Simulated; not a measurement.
# Stretching the Zn chain started as a zigzag, part 2 of 4

Aim: how do moment and conductance of the Zn chain started as a zigzag follow its length?

DFT PBE, plane waves, PAW; relaxation of a chain's period (the session's first sound run).

So far. Step 2 (The relaxed wire): The cell's length comes to 4.566 Å with no moment.

## 3. Strain along the wire, period over the relaxed period 0.88, k-mesh 1×1×20

This step: DFT PBE, plane waves, PAW; relaxation at a fixed period.

The period is set to 0.88 times the relaxed one and the atoms relax within it: the two rows can move towards or away from each other, so bond angles take up part of the strain.

The cell differs from the one that the last finished run ended in (c 4.566 → 4.018 Å).

input.yaml reads:

```yaml
crystal:
  lattice:
    - [9.0, 0.0, 0.0]
    - [0.0, 7.5, 0.0]
    - [0.0, 0.0, 4.0184076808]
  atoms:
    - { symbol: Zn, position: [0.410180941, 0.5, 0.0], spin: 0.5 }
    - { symbol: Zn, position: [0.589819059, 0.5, 0.5], spin: 0.5 }
magnetization:
  spin_polarized: true
kpoints:
  mp_grid: { grid: [1, 1, 20] }
scf:
  occupations: { method: fermi_dirac, width: 0.05 }
hamiltonian:
  xc: pbe
relax:
  max_steps: 40
```

On the command line:

```console
$ dft run input.yaml --threads 4 --pin off --max-ram 8192MiB --backend cpu --events-out ev --progress --plain --runs-dir out
```

Numbers of over 12 decimals in the logs are rounded to 6 here.

The log of the run:

```text
[...]
Crystal: 2 atoms, lattice volume = 271.243 Å³
Basis set: ecut = 420 eV, 5319 PW (Γ), exchange–correlation on 128×108×54 points (8 copies of the dense FFT grid, shifted against one another)
Bands: 17, of which v1, the nominal top of the filled ones, is band 12 counted from 1 (11 counted from 0)
Symmetry: 8 space group operations
[...]
k-points: 11 of 20
[...]
Starting moments: Σ|m| = 1 μB on 2 of 2 sites
[...]
SCF iter  12: F=-6636.027537 eV  HF=-6636.027537 eV  |F-HF|=9.14e-9  |Δ(HF+E_count)|=   6.29e-8  Δρ=1.01e-6 (↑1.01e-6 ↓8.49e-7)  dr2=5.32e-9  dr2_m=7.74e-11  M=-0.000 μB ∫|m|=0.000 μB  ethr=5.59e-10  ⟨swp⟩=3.0  Hψ=974  notcnv=0
[...]
SCF 1 converged in 12 iterations: F = -6636.027537 eV  dr2 = 5.32e-9
[...]
relax step   1: F+E_penalty+E_count = -6636.02753717 eV  Δ(F+E_penalty+E_count) = +0.000e0 eV  max|allowed force component| = 3.934e-1 eV/Å  Δτ_max = 0.0000 Å  (12 SCF iters, dr2 threshold 2.50e-6 eV, accepted)
[...]
SCF iter   7: F=-6636.062190 eV  HF=-6636.062190 eV  |F-HF|=4.69e-9  |Δ(HF+E_count)|=   3.21e-8  Δρ=8.45e-7 (↑8.21e-7 ↓8.45e-7)  dr2=1.83e-9  dr2_m=1.14e-9  M=0.000 μB ∫|m|=0.000 μB  ethr=1.71e-10  ⟨swp⟩=1.0  Hψ=1098  notcnv=0
[...]
SCF 2 converged in 7 iterations: F = -6636.062190 eV  dr2 = 1.83e-9
relax step   2: F+E_penalty+E_count = -6636.06219009 eV  Δ(F+E_penalty+E_count) = -3.465e-2 eV  max|allowed force component| = 2.659e-1 eV/Å  Δτ_max = 0.0529 Å  (7 SCF iters, dr2 threshold 9.67e-6 eV, accepted)
SCF iter   1: F=—  HF=-6636.059319 eV  |F-HF|=—  |Δ(HF+E_count)|=         —  Δρ=7.02e-3 (↑7.02e-3 ↓6.82e-3)  dr2=4.97e-3  dr2_m=1.18e-1  M=0.000 μB ∫|m|=0.027 μB  β_m=0.30  ethr=2.80e-4  ⟨swp⟩=5.7  Hψ=1736  notcnv=0
[...]
SCF iter   8: F=-6636.098600 eV  HF=-6636.098600 eV  |F-HF|=1.19e-9  |Δ(HF+E_count)|=   1.11e-7  Δρ=4.23e-7 (↑4.15e-7 ↓4.23e-7)  dr2=2.09e-10  dr2_m=4.11e-10  M=0.000 μB ∫|m|=0.000 μB  ethr=9.90e-11  ⟨swp⟩=1.0  Hψ=1094  notcnv=0
[...]
SCF 3 converged in 8 iterations: F = -6636.098600 eV  dr2 = 2.09e-10
relax step   3: F+E_penalty+E_count = -6636.09859999 eV  Δ(F+E_penalty+E_count) = -3.641e-2 eV  max|allowed force component| = 6.469e-2 eV/Å  Δτ_max = 0.1160 Å  (8 SCF iters, dr2 threshold 4.42e-6 eV, accepted)
[...]
relax step   4: F+E_penalty+E_count = -6636.10198352 eV  Δ(F+E_penalty+E_count) = -3.384e-3 eV  max|allowed force component| = 9.328e-3 eV/Å  Δτ_max = 0.0663 Å  (8 SCF iters, dr2 threshold 2.62e-7 eV, accepted)
[...]
SCF iter   2: F=-6636.101984 eV  HF=-6636.101984 eV  |F-HF|=7.09e-11  |Δ(HF+E_count)|=  4.18e-11  Δρ=1.17e-7 (↑1.17e-7 ↓8.30e-8)  dr2=2.37e-11  dr2_m=2.08e-11  M=0.000 μB ∫|m|=0.000 μB  ethr=1.00e-12  ⟨swp⟩=2.0  Hψ=704  notcnv=0
[...]
SCF 5 converged in 2 iterations: F = -6636.101984 eV  dr2 = 2.37e-11
relax step   5: F+E_penalty+E_count = -6636.10198352 eV  Δ(F+E_penalty+E_count) = -5.912e-11 eV  max|allowed force component| = 9.331e-3 eV/Å  Δτ_max = 0.0000 Å  (2 SCF iters, accepted)
SCF converged after 2 iterations
Magnetization: 0.0000 μB (12.0000 up, 12.0000 down)
Absolute magnetization: 0.0000 μB (∫|ρ↑−ρ↓|, with the PAW one-centre terms)
[...]
Per-site moments (μB) at R_I (Å): [(-1.6959641185207985e-8, 1.195029), (-1.6959641206416403e-8, 1.195029)]
Free energy (F): -6636.101984 eV
[...]
Internal energy: -6636.101984 eV  (E = F + TS)
E sigma→0 (E₀):  -6636.101984 eV
Fermi energy:    -2.049408 eV
[...]
--- Forces (eV/Å), atoms counted from 1 ---
  atom   1  Zn     0.00933078     0.00000000    -0.00000000
  atom   2  Zn    -0.00933078    -0.00000000     0.00000000
  max |Σ_I F_I| component: 1.03e-25 eV/Å
--- Relaxed structure (5 steps of the walk, 5 accepted, 0 SCFs on fresh bases) ---
  F+E_penalty+E_count = -6636.10198352 eV   max|allowed force component| = 9.331e-3 eV/Å
  atoms:
    - { symbol: Zn, position: [0.384051, 0.500000, 3.2487361854752435e-18] }
    - { symbol: Zn, position: [0.615949, 0.500000, 0.500000] }
```

The job ended after 6.6 s (4 threads of Arm Neoverse V2, shared host; peak memory 0.54 GiB; 25 s of CPU time).

Relaxation path:

```csv
step,energy less that of the first step (eV),largest force component (eV/Å)
1,0.0000,0.3934
2,-0.0347,0.2659
3,-0.0711,0.0647
4,-0.0744,0.0093
5,-0.0744,0.0093
```

The run keeps the 8 symmetry operations that it works with, so distortions that break them were not tested.

The atoms that moved most (Å):

```csv
atom,dx,dy,dz,length
Zn1,-0.235,0.000,0.000,0.235
Zn2,0.235,0.000,0.000,0.235
```

Final coordinates:

```cif
data_structure
_symmetry_space_group_name_H-M 'P 1'
_symmetry_Int_Tables_number 1
_cell_length_a 9.0000
_cell_length_b 7.5000
_cell_length_c 4.0184
_cell_angle_alpha 90.000
_cell_angle_beta 90.000
_cell_angle_gamma 90.000
_cell_volume 271.24
loop_
_atom_site_label
_atom_site_type_symbol
_atom_site_fract_x
_atom_site_fract_y
_atom_site_fract_z
_atom_site_occupancy
Zn1 Zn 0.38405 0.50000 0.00000 1
Zn2 Zn 0.61595 0.50000 0.50000 1
```

The relaxation ends 37 meV an atom lower, with a largest force component of 0.0093 eV/Å. The starting moments have collapsed: the run ends non-magnetic.

## 4. At a set period, period over the relaxed period 0.88, k-mesh 1×1×20

This step: DFT PBE, plane waves, PAW; channels and complex bands of a perfect chain.

The period is set to 0.88 times the relaxed one: the two rows can move towards or away from each other, so bond angles take up part of the strain.

input.yaml, the sections that differ from step 3:

```yaml
crystal:
  lattice:
    - [9.0, 0.0, 0.0]
    - [0.0, 7.5, 0.0]
    - [0.0, 0.0, 4.0184076808]
  atoms:
    - { symbol: Zn, position: [0.3840505627, 0.5, 0.0], spin: 0.5 }
    - { symbol: Zn, position: [0.6159494373, 0.5, 0.5], spin: 0.5 }
output:
  transmission:
    e_range: [-2, 2]
    de: 0.035
    kmesh: [1, 1]
    reduced_basis: true
    leads: [[0, 0]]
  stress: true
# magnetization, kpoints, scf, hamiltonian: as in step 3
# relax: removed
```

The log of the run:

```text
[...]
Crystal: 2 atoms, lattice volume = 271.243 Å³
Basis set: ecut = 420 eV, 5319 PW (Γ)
Bands: 17, of which v1, the nominal top of the filled ones, is band 12 counted from 1 (11 counted from 0)
Symmetry: 8 space group operations
[...]
k-points: 11 of 20
[...]
Starting moments: Σ|m| = 1 μB on 2 of 2 sites
[...]
SCF iter   1: F=—  HF=-6636.015096 eV  |F-HF|=—  |Δ(HF+E_count)|=         —  Δρ=2.04e-2 (↑2.04e-2 ↓1.81e-2)  dr2=4.05e-2  dr2_m=9.19e-1  M=0.000 μB ∫|m|=0.051 μB  β_m=0.30  ethr=1.30e-4  ⟨swp⟩=1.0  Hψ=2505  notcnv=0
eigensolver tolerance schedule calibrated: the retry pair's looser diagonalisation under-reported the residual by θ = 0.23 (0.17/decade); ethr = c·dr2/N_el runs at the constant in force after the calibration composes with the one it found (an armed cap, an earlier calibration), c = 3.6e-2
[...]
SCF iter   2: F=—  HF=-6636.056349 eV  |F-HF|=—  |Δ(HF+E_count)|=   4.13e-2  Δρ=1.39e-2 (↑1.39e-2 ↓1.34e-2)  dr2=1.58e-2  dr2_m=4.63e-1  M=0.000 μB ∫|m|=0.037 μB  β_m=0.30  ethr=6.04e-5  ⟨swp⟩=2.1  Hψ=688  notcnv=0
[...]
SCF iter  12: F=-6636.102030 eV  HF=-6636.102030 eV  |F-HF|=2.36e-10  |Δ(HF+E_count)|=   1.61e-8  Δρ=1.69e-7 (↑1.69e-7 ↓1.35e-7)  dr2=2.17e-10  dr2_m=2.57e-12  M=-0.000 μB ∫|m|=0.000 μB  ethr=4.46e-11  ⟨swp⟩=3.0  Hψ=990  notcnv=0
SCF 1 converged in 12 iterations: F = -6636.102030 eV  dr2 = 2.17e-10
[...]
transmission: 10 of 60 steps passed
transmission: 15 of 60 steps passed
[...]
transmission: 60 of 60 steps passed
Second SCF, for the conductance: iteration 1, dr2 1.436e-8 eV
Second SCF, for the conductance: iteration 2, dr2 7.120e-9 eV
Second SCF, for the conductance: iteration 3, dr2 1.818e-9 eV
transmission: 10 of 60 steps passed
transmission: 15 of 60 steps passed
[...]
transmission: 60 of 60 steps passed
SCF converged after 12 iterations
Magnetization: -0.0000 μB (12.0000 up, 12.0000 down)
Absolute magnetization: 0.0000 μB (∫|ρ↑−ρ↓|, with the PAW one-centre terms)
[...]
Per-site moments (μB) at R_I (Å): [(-1.84570461277511e-8, 1.195029), (-1.8457046100990953e-8, 1.195029)]
Free energy (F): -6636.102030 eV
[...]
Internal energy: -6636.102030 eV  (E = F + TS)
E sigma→0 (E₀):  -6636.102030 eV
Fermi energy:    -2.049458 eV
[...]
--- Stress (GPa, compression-positive) ---
        0.151360       0.000000       0.000000
        0.000000      -0.127062       0.000000
        0.000000       0.000000      -0.194535
  P = ⅓ Tr σ = -0.0567 GPa (-0.567 kbar)
--- Band table (eV; the first three rows and the last of 22) ---
  k-point 0 ↑: bands = [... 8 lower, -8.5277, -8.4398, -6.5248, -3.3321, -0.7954, -0.2293, 1.5174, 1.7670, ... 1 higher]
  k-point 1 ↑: bands = [... 8 lower, -8.5282, -8.4429, -6.5022, -3.3176, -0.7722, -0.2078, 1.5381, 1.7826, ... 1 higher]
  k-point 2 ↑: bands = [... 8 lower, -8.5295, -8.4519, -6.4342, -3.2761, -0.7029, -0.1441, 1.4097, 1.5995, ... 1 higher]
  k-point 10 ↓: bands = [... 8 lower, -8.5719, -8.5719, -4.3401, -4.3401, -0.5088, -0.5088, 1.2865, 1.2865, ... 1 higher]
--- Transmission ---
  basis      : 595 plane waves across, 5 finite elements along
  points     : 1, standing for a mesh of 1 x 1
  filling    : by a second SCF (3 iterations) under fermi_dirac of width 0.025852 eV on a mesh of 1 x 1 x 38, whose Fermi level is -2.055639 eV; it warned of seeded_moment_not_kept
  energies   : 115 from -2.000000 to 1.990000 eV about the Fermi level, 0.035000 eV apart; the leads are filled to 0.000000 eV, and channels, transmission and decay are at -0.005000 eV
  crystal 0  : Zn2, at the sites [0, 0], period 4.0184 Å: whole cells are its period
    offset         : up to 0.0000 Å between an atom of the period and one for which it stands
    filled         : 0.0 meV over the level at which it is neutral
    channels       : 0.000000e0 up, 0.000000e0 down
    conductance    : 2.2929e-3 S/m² at 300 K; may be off by some 0.4 % by where its bands' edges are placed, 0.0 % from the distance to neutral
    slowest decay  : 0.1970 /Å at (0.0000, 0.0000)
```

It took 80 s on 4 threads; peak memory 0.65 GiB; 4.4 min of CPU time.

Numbers from this step:

```yaml
channels_at_the_energy_nearest_the_fermi_level_spin_up: 0
channels_at_the_energy_nearest_the_fermi_level_spin_down: 0
conductance_of_the_lead_as_this_run_defines_it: 2.00e-17 G₀
slowest_decay_in_the_lead_at_the_energy_nearest_the_fermi_level: 0.197 Å⁻¹
band_gap: 2.076 eV
```

Table of open channels of the lead by energy, zero at the Fermi level:

```csv
energy (eV),spin up,spin down
-2.000,1,1
-1.895,1,1
-1.790,1,1
-1.685,1,1
-1.615,1,1
-1.510,1,1
-1.405,1,1
-1.300,1,1
-1.195,2,2
-1.090,2,2
-0.985,0,0
-0.915,0,0
-0.810,0,0
-0.705,0,0
-0.600,0,0
-0.495,0,0
-0.390,0,0
-0.285,0,0
-0.215,0,0
-0.110,0,0
-0.005,0,0
0.100,0,0
0.205,0,0
0.310,0,0
0.415,0,0
0.485,0,0
0.590,0,0
0.695,0,0
0.800,0,0
0.905,0,0
1.010,0,0
1.115,2,2
1.185,2,2
1.290,3,3
1.395,3,3
1.500,3,3
1.605,3,3
1.710,3,3
1.815,3,3
1.885,4,4
```

At the computed energy nearest the Fermi level there are 0 spin-up and 0 spin-down channels, and the thermal average gives 2.0e-17 G₀; the gap is 2.08 eV.

## 5. At a strained period, period over the relaxed period 0.92, k-mesh 1×1×20

This step: DFT PBE, plane waves, PAW; relaxation at a fixed period.

The period is set to 0.92 times the relaxed one and the atoms relax within it: the two rows can move towards or away from each other, so bond angles take up part of the strain.

The cell differs from the one that the last finished run ended in (c 4.018 → 4.201 Å).

input.yaml, the sections that differ from step 4:

```yaml
crystal:
  lattice:
    - [9.0, 0.0, 0.0]
    - [0.0, 7.5, 0.0]
    - [0.0, 0.0, 4.2010625754]
  atoms:
    - { symbol: Zn, position: [0.410180941, 0.5, 0.0], spin: 0.5 }
    - { symbol: Zn, position: [0.589819059, 0.5, 0.5], spin: 0.5 }
relax:
  max_steps: 40
# magnetization, kpoints, scf, hamiltonian: as in step 4
# output: removed
```

The log of the run:

```text
[...]
Crystal: 2 atoms, lattice volume = 283.572 Å³
Basis set: ecut = 420 eV, 5521 PW (Γ), exchange–correlation on 128×108×60 points (8 copies of the dense FFT grid, shifted against one another)
Bands: 17, of which v1, the nominal top of the filled ones, is band 12 counted from 1 (11 counted from 0)
Symmetry: 8 space group operations
[...]
k-points: 11 of 20
[...]
--- Forces (eV/Å), atoms counted from 1 ---
  atom   1  Zn     0.00006267     0.00000000     0.00000000
  atom   2  Zn    -0.00006267     0.00000000     0.00000000
  max |Σ_I F_I| component: 0.00e0 eV/Å
--- Relaxed structure (4 steps of the walk, 4 accepted, 0 SCFs on fresh bases) ---
  F+E_penalty+E_count = -6636.09084447 eV   max|allowed force component| = 6.267e-5 eV/Å
  atoms:
    - { symbol: Zn, position: [0.391572, 0.5, 0.0] }
    - { symbol: Zn, position: [0.608428, 0.5, 0.5] }
[key lines of the parts left out:]
SCF converged after 9 iterations
Magnetization: 0.0000 μB (12.0000 up, 12.0000 down)
Free energy (F): -6636.090844 eV
Fermi energy:    -2.079535 eV
```

Run time: 6.8 s. Hardware: 4 threads; peak memory 0.56 GiB; 26 s of CPU time.

Step by step:

```csv
step,energy less that of the first step (eV),largest force component (eV/Å)
1,0.0000,0.2130
2,-0.0125,0.1584
3,-0.0305,0.0345
4,-0.0317,0.0001
```

Forces are held to the 8 operations that the run works with; a distortion that breaks them can't arise in this run.

The atoms that moved most (Å):

```csv
atom,dx,dy,dz,length
Zn1,-0.167,0.000,0.000,0.167
Zn2,0.167,0.000,0.000,0.167
```

Final coordinates:

```cif
data_structure
_symmetry_space_group_name_H-M 'P 1'
_symmetry_Int_Tables_number 1
_cell_length_a 9.0000
_cell_length_b 7.5000
_cell_length_c 4.2011
_cell_angle_alpha 90.000
_cell_angle_beta 90.000
_cell_angle_gamma 90.000
_cell_volume 283.57
loop_
_atom_site_label
_atom_site_type_symbol
_atom_site_fract_x
_atom_site_fract_y
_atom_site_fract_z
_atom_site_occupancy
Zn1 Zn 0.39157 0.50000 0.00000 1
Zn2 Zn 0.60843 0.50000 0.50000 1
```

The relaxation ends 16 meV an atom lower, with a largest force component of 6.3e-5 eV/Å. No moment survives the cycle: this start ends non-magnetic.

## 6. The chain at a fixed length, period over the relaxed period 0.92, k-mesh 1×1×20

This step: DFT PBE, plane waves, PAW; channels and complex bands of a perfect chain.

The period is set to 0.92 times the relaxed one: the two rows can move towards or away from each other, so bond angles take up part of the strain.

input.yaml, the sections that differ from step 5:

```yaml
crystal:
  lattice:
    - [9.0, 0.0, 0.0]
    - [0.0, 7.5, 0.0]
    - [0.0, 0.0, 4.2010625754]
  atoms:
    - { symbol: Zn, position: [0.3915717764, 0.5, 0.0], spin: 0.5 }
    - { symbol: Zn, position: [0.6084282236, 0.5, 0.5], spin: 0.5 }
output:
  transmission:
    e_range: [-2, 2]
    de: 0.035
    kmesh: [1, 1]
    reduced_basis: true
    leads: [[0, 0]]
  stress: true
# magnetization, kpoints, scf, hamiltonian: as in step 5
# relax: removed
```

The log of the run:

```text
[...]
Crystal: 2 atoms, lattice volume = 283.572 Å³
Basis set: ecut = 420 eV, 5521 PW (Γ)
Bands: 17, of which v1, the nominal top of the filled ones, is band 12 counted from 1 (11 counted from 0)
Symmetry: 8 space group operations
[...]
k-points: 11 of 20
[...]
Starting moments: Σ|m| = 1 μB on 2 of 2 sites
[...]
--- Transmission ---
  basis      : 595 plane waves across, 6 finite elements along
  points     : 1, standing for a mesh of 1 x 1
[...]
crystal 0  : Zn2, at the sites [0, 0], period 4.2011 Å: whole cells are its period
[...]
filled         : 0.1 meV over the level at which it is neutral
    channels       : 0.000000e0 up, 0.000000e0 down
[...]
slowest decay  : 0.2123 /Å at (0.0000, 0.0000)
[key lines of the parts left out:]
SCF converged after 12 iterations
Magnetization: -0.0000 μB (12.0000 up, 12.0000 down)
Free energy (F): -6636.090871 eV
Fermi energy:    -2.079586 eV
P = ⅓ Tr σ = -0.0323 GPa (-0.323 kbar)
```

The job ended after 96 s (4 threads; peak memory 0.66 GiB; 5.4 min of CPU time).

At the computed energy nearest the Fermi level there are 0 spin-up and 0 spin-down channels, and the thermal average gives 3.2e-17 G₀; the gap is 2.04 eV.

## 7. At a strained period, period over the relaxed period 0.96, k-mesh 1×1×19

This step: DFT PBE, plane waves, PAW; relaxation at a fixed period.

The period is set to 0.96 times the relaxed one and the atoms relax within it: the two rows can move towards or away from each other, so bond angles take up part of the strain.

The cell differs from the one that the last finished run ended in (c 4.201 → 4.384 Å).

input.yaml, the sections that differ from step 6:

```yaml
crystal:
  lattice:
    - [9.0, 0.0, 0.0]
    - [0.0, 7.5, 0.0]
    - [0.0, 0.0, 4.38371747]
  atoms:
    - { symbol: Zn, position: [0.410180941, 0.5, 0.0], spin: 0.5 }
    - { symbol: Zn, position: [0.589819059, 0.5, 0.5], spin: 0.5 }
kpoints:
  mp_grid: { grid: [1, 1, 19] }
relax:
  max_steps: 40
# magnetization, scf, hamiltonian: as in step 6
# output: removed
```

The log of the run:

```text
[...]
Crystal: 2 atoms, lattice volume = 295.901 Å³
Basis set: ecut = 420 eV, 5805 PW (Γ), exchange–correlation on 128×108×60 points (8 copies of the dense FFT grid, shifted against one another)
Bands: 17, of which v1, the nominal top of the filled ones, is band 12 counted from 1 (11 counted from 0)
Symmetry: 8 space group operations
[...]
k-points: 10 of 19
[...]
--- Forces (eV/Å), atoms counted from 1 ---
  atom   1  Zn    -0.00142475     0.00000000     0.00000000
  atom   2  Zn     0.00142475    -0.00000000    -0.00000000
  max |Σ_I F_I| component: 2.17e-19 eV/Å
--- Relaxed structure (5 steps of the walk, 5 accepted, 0 SCFs on fresh bases) ---
  F+E_penalty+E_count = -6636.08498419 eV   max|allowed force component| = 1.425e-3 eV/Å
  atoms:
    - { symbol: Zn, position: [0.399589, 0.500000, 0] }
    - { symbol: Zn, position: [0.600411, 0.500000, 0.500000] }
[key lines of the parts left out:]
SCF converged after 8 iterations
Magnetization: 0.0000 μB (12.0000 up, 12.0000 down)
Free energy (F): -6636.084984 eV
Fermi energy:    -2.074951 eV
```

The job ended after 6.8 s (4 threads; peak memory 0.55 GiB; 25 s of CPU time).

The steps of the relaxation:

```csv
step,energy less that of the first step (eV),largest force component (eV/Å)
1,0.0000,0.0886
2,-0.0024,0.0733
3,-0.0080,0.0094
4,-0.0080,0.0094
5,-0.0081,0.0014
```

The run keeps the 8 symmetry operations that it works with, so distortions that break them were not tested.

The atoms that moved most (Å):

```csv
atom,dx,dy,dz,length
Zn1,-0.095,0.000,0.000,0.095
Zn2,0.095,0.000,0.000,0.095
```

Final coordinates:

```
Zn
1.0
     9.00000    0.00000    0.00000
     0.00000    7.50000    0.00000
     0.00000    0.00000    4.38372
Zn
2
Direct
  0.39959 0.50000 0.00000
  0.60041 0.50000 0.50000
```

The relaxation ends 4.1 meV an atom lower, with a largest force component of 0.0014 eV/Å. The starting moments have collapsed: the run ends non-magnetic.

[end of part 2 of 4]

[Logs are printed without paths, hosts, clocks, repeated set-up lines and the standing remarks that a program may print on its own settings, such as how far it seeks lower states.]

[Hosts, paths, dates, database ids (printed as entryN), source tags and the programs' standing remarks are cut or masked in the printed files.]
